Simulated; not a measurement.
**WS2/WSe2 (heterobilayer): band edges against the vacuum level**

Aim: where the band edges of WS2/WSe2 (heterobilayer) lie below the vacuum, level by level.

Calculated with an electronic-structure code; density functionals and G0W0, plane waves, PAW, Coulomb interaction cut off across the vacuum.

This is a report of a sequence of runs, with most program output left out.

**1. Starting point**

The cell holds 6 atoms: 2 W, 2 S and 2 Se. Its edges and angles: a = 3.217 Å, b = 3.217 Å, c = 42.200 Å, α = 90.0°, β = 90.0°, γ = 120.0°. Regions: layer 1 (WS2), 3 atoms (1 W and 2 S); layer 2 (WSe2), 3 atoms (1 W and 2 Se). Vacuum lies along c.

The structure was relaxed with PBE-D3(BJ). In the band run's own cell and settings the largest force is 0.13 eV/Å. The runs that relaxed it are not among those shown. Spin-orbit coupling is left out unless a step names it. The default PAW set here is soft_1. Its files were made with PBE. The Coulomb interaction is cut off across the vacuum.

**2. PBE, 9×9×1 mesh**

Levels along a band path, at the cheap level, show where the edges lie and whether the meshes to come will hold them.

This step: DFT, PBE, plane waves, PAW.

input.yaml reads:

```yaml
crystal:
  lattice:
    - [3.2170112276, 0.0, 0.0]
    - [-1.6085056138, 2.7860134473, 0.0]
    - [0.0, 0.0, 42.2]
  atoms:
    - { symbol: W, position: [0.3333333333, 0.6666666667, 0.4241978295] }
    - { symbol: S, position: [0.6666666667, 0.3333333333, 0.4610241516] }
    - { symbol: S, position: [0.6666666667, 0.3333333333, 0.3873417109] }
    - { symbol: W, position: [0.6666666667, 0.3333333333, 0.5721357674] }
    - { symbol: Se, position: [0.3333333333, 0.6666666667, 0.6126582891] }
    - { symbol: Se, position: [0.3333333333, 0.6666666667, 0.5316346086] }
  periodic: [true, true, false]
kpoints:
  mp_grid: { grid: [9, 9, 1] }
  band_path:
    path:
      - [0, 0, 0]
      - [0.5, 0, 0]
      - [0.3333333333333, 0.3333333333333, 0]
      - [0, 0, 0]
    npoints: 10
hamiltonian:
  xc: pbe
  pseudopotentials: { kind: paw, paw: { folder: "./paw" } }
scf:
  occupations: { method: fermi_dirac, width: 0.02 }
  n_extra_bands: 6
output:
  eigenvalues: true
  forces: true
  stress: true
  write_density: true
  write_potential: true
  elf: true
  volumetric_format: npy
```

Run with:

```bash
$ dft run input.yaml --threads 3 --pin off --max-ram 92160MiB --backend cuda --events-out ev --progress --plain --runs-dir out --devices 1 --max-vram 13GiB
```

Elapsed: 16 s, on 1 × NVIDIA H100 80GB HBM3 (shared by 6 runs) with 3 threads of AMD EPYC 7R13 (Zen 3), shared host; peak memory 1.1 GiB.

Numbers from this step:

```
filled bands                    : 36
gap                             : 0.9786 eV
valence top at                  : K
conduction bottom at            : K
least direct gap                : 0.9786 eV
cell height                     : 42.2 Å
thickness between outer atoms   : 9.508 Å
ionisation potential (top face) : 4.991 eV
electron affinity (top face)    : 4.012 eV
```

The gap is direct, at (0.333, 0.333, 0.000).

Planar mean of the electrostatic potential energy against height above the sheet's middle:

height above the sheet's middle (Å), planar mean of the electrostatic potential energy (eV) and a bar from the least value:
```
    -11.5        0.0 ##############################
    -11.0        0.0 ##############################
    -10.5        0.0 ##############################
    -10.0        0.0 ##############################
     -9.5        0.0 ##############################
     -9.0        0.0 ##############################
     -8.5        0.0 ##############################
     -8.0        0.0 ##############################
     -7.5        0.0 ##############################
     -7.0        0.0 ##############################
     -6.5       -0.2 ##############################
     -6.0       -0.9 ############################
     -5.5       -5.0 ######################
     -5.0      -12.7 ##########
     -4.5      -14.0 ########
     -4.0      -12.9 ##########
     -3.5      -18.7 #
     -3.0      -19.4 
     -2.5      -13.7 #########
     -2.0      -13.7 #########
     -1.5      -13.4 #########
     -1.0       -6.8 ####################
     -0.5       -1.6 ###########################
      0.0       -1.3 ############################
      0.5       -4.9 ######################
      1.0       -8.7 #################
      1.5       -9.0 ################
      2.0      -10.6 ##############
      2.5      -14.9 #######
      3.0      -19.1 
      3.5      -16.1 #####
      4.0      -10.7 #############
      4.5       -9.3 ################
      5.0       -8.6 #################
      5.5       -6.0 #####################
      6.0       -1.4 ############################
      6.5       -0.4 #############################
      7.0       -0.1 ##############################
      7.5       -0.1 ##############################
      8.0       -0.1 ##############################
      8.5        0.0 ##############################
      9.0        0.0 ##############################
      9.5        0.0 ##############################
     10.0        0.0 ##############################
     10.5        0.0 ##############################
     11.0        0.0 ##############################
     11.5        0.0 ##############################
```

**3. HSE06, 9×9×1 mesh**

The screened hybrid is the usual rung above semilocal functionals: a quarter of exact exchange, cut off beyond a few ångström.

This step: DFT, HSE06, plane waves, PAW.

input.yaml, as its differences from that of step 2:

```diff
@@ -16,13 +16,9 @@
   band_path:
-    path:
-      - [0, 0, 0]
-      - [0.5, 0, 0]
-      - [0.3333333333333, 0.3333333333333, 0]
-      - [0, 0, 0]
-    npoints: 10
+    path: [[0.0, 0.0, 0.0], [0.5, 0.0, 0.0], [0.3333333333, 0.3333333333, 0.0]]
+    npoints: 1
 hamiltonian:
-  xc: pbe
+  xc: hse06
   pseudopotentials: { kind: paw, paw: { folder: "./paw" } }
 scf:
-  occupations: { method: fermi_dirac, width: 0.02 }
+  occupations: { method: fixed }
   n_extra_bands: 6
@@ -30,7 +26 @@
   eigenvalues: true
-  forces: true
-  stress: true
-  write_density: true
-  write_potential: true
-  elf: true
-  volumetric_format: npy
```

It took 87 s on 1 × NVIDIA H100 80GB HBM3 (shared by 6 runs) with 3 threads; peak memory 2 GiB; 62 s of CPU time.

Numbers from this step:

* gap: 1.386 eV
* valence top at: K
* conduction bottom at: K
* least direct gap: 1.386 eV
* cell height: 42.2 Å
* thickness between outer atoms: 9.508 Å
* ionisation potential (top face): 5.381 eV
* electron affinity (top face): 3.995 eV
* exact-exchange fraction: 0.25

The gap stands +0.41 eV against PBE.

**4. G0W0@PBE, 339 bands, 9×9×1 mesh**

Now the one-shot GW correction: screening in the RPA, then the self-energy of the levels asked for.

This step: G0W0 on PBE, plane waves, PAW.

input.yaml, as its differences from that of step 3:

```diff
@@ -15,7 +15,4 @@
   mp_grid: { grid: [9, 9, 1] }
-  band_path:
-    path: [[0.0, 0.0, 0.0], [0.5, 0.0, 0.0], [0.3333333333, 0.3333333333, 0.0]]
-    npoints: 1
 hamiltonian:
-  xc: hse06
+  xc: pbe
   pseudopotentials: { kind: paw, paw: { folder: "./paw" } }
@@ -23,4 +20,7 @@
   occupations: { method: fixed }
-  n_extra_bands: 6
-output:
-  eigenvalues: true
+gw:
+  n_empty_bands: 303
+  ecut_chi: 50
+  qp_bands: [v2, c2]
+  qp_kpoints: band_edges
+  screening: { model: contour_deformation }
```

Run time: 68 s. Hardware: 1 × NVIDIA H100 80GB HBM3 (shared by 6 runs) with 3 threads; peak memory 2 GiB.

Numbers from this step:

```yaml
bands_summed: 339
plane_waves_in_the_screening_matrix: 283
g0w0_gap_on_the_mesh: 1.661 eV
k_of_the_valence_top: 0.3333, 0.3333, 0
k_of_the_conduction_bottom: 0.3333, 0.3333, 0
starting_gap_on_the_mesh: 0.9785 eV
least_direct_g0w0_gap_on_the_computed_points: 1.661 eV
```

The gap on the mesh goes from 0.98 eV to 1.66 eV, a correction of +0.68 eV. Between the two edge states, bare exchange in place of the xc potential would open the gap by 4.60 eV, and correlation takes back 3.92 eV.

**5. G0W0@PBE, 769 bands, 9×9×1 mesh**

Bands and screening cutoff are moved together, since each hides the error of the other.

input.yaml, as its differences from that of step 4:

```diff
@@ -20,5 +20,6 @@
   occupations: { method: fixed }
+  convergence: { dr2_threshold: 1.0e-10 }
 gw:
-  n_empty_bands: 303
-  ecut_chi: 50
+  n_empty_bands: 733
+  ecut_chi: 90.0
   qp_bands: [v2, c2]
```

Run time: 2.3 min. Hardware: 1 × NVIDIA H100 80GB HBM3 (shared by 6 runs) with 3 threads; peak memory 3.8 GiB; 2.7 min of CPU time.

This step gave:

| Property | Result |
| --- | --- |
| bands summed | 769 |
| plane waves in the screening matrix | 791 |
| G0W0 gap on the mesh | 1.645 eV |
| k of the valence top | 0.3333, 0.3333, 0 |
| k of the conduction bottom | 0.3333, 0.3333, 0 |
| starting gap on the mesh | 0.9788 eV |
| least direct G0W0 gap on the computed points | 1.645 eV |

Against the run with 9×9×1 mesh, 303 empty bands, screening to 50 eV, the gap moves by −0.016 eV.

**6. Edges on one scale**

Energies in eV below the vacuum level of the top face. Times are wall times on 1 × NVIDIA H100 80GB HBM3 (shared by 6 runs) with 3 threads of AMD EPYC 7R13 (Zen 3), shared host. The host was busy with other work, so they are no guide to cost.

```tsv
level	mesh	ionisation potential	electron affinity	difference	time
PBE	9×9×1	4.99	4.01	0.98	16 s
HSE06	9×9×1	5.38	3.99	1.39	87 s
G0W0@PBE, 339 bands	9×9×1	4.93	3.27	1.66	68 s
G0W0@PBE, 769 bands	9×9×1	5.21	3.56	1.65	2.3 min
```

**7. Summary of results**

```yaml
pbe: IP 4.99 eV, EA 4.01 eV
hse06: IP 5.38 eV, EA 3.99 eV
g0w0_pbe_769_bands_short_of_the_band_limit: IP 5.21 eV, EA 3.56 eV
estimated_g0w0_limit: IP 5.43 eV, EA 3.80 eV
known_limits: not at the basis limit; coarse mesh for a sheet; no spin-orbit coupling
```

**Reading.** From 339 to 769 bands the ionisation potential grows by +0.28 eV while the gap changes by −0.02 eV. A line in one over the bands estimates limits of 5.43 eV and 3.80 eV. Against PBE, G0W0 at that limit moves the valence edge by −0.44 eV and the conduction edge by +0.22 eV. The sheet has a dipole: the vacuum levels of its two faces differ (by 0.10 eV in one of the runs), so the bottom face's values shift. Absolute G0W0 levels, the valence edge above all, usually converge more slowly with bands than the gap, and all values hold for this one mesh. The mesh in the plane is coarse for a sheet; gap and any exciton binding can still move on denser ones. The many-body steps are scalar-relativistic: spin-orbit coupling is not in them.

[Paths, hosts, dates, memory and timing lines, banners, echoed tables and standing remarks are left out of the program output.]

[Logs are printed without paths, hosts, clocks, repeated set-up lines and the standing remarks that a program may print on its own settings, such as how far it seeks lower states.]

[Runs of the session that timed out or met a known fault of the program may be left out.]

[Cells called generated may have been cut or substituted from an entry of the Crystallography Open Database or the Materials Project.]

[Hosts, paths, dates, database ids (printed as entryN), source tags and the programs' standing remarks are cut or masked in the printed files.]
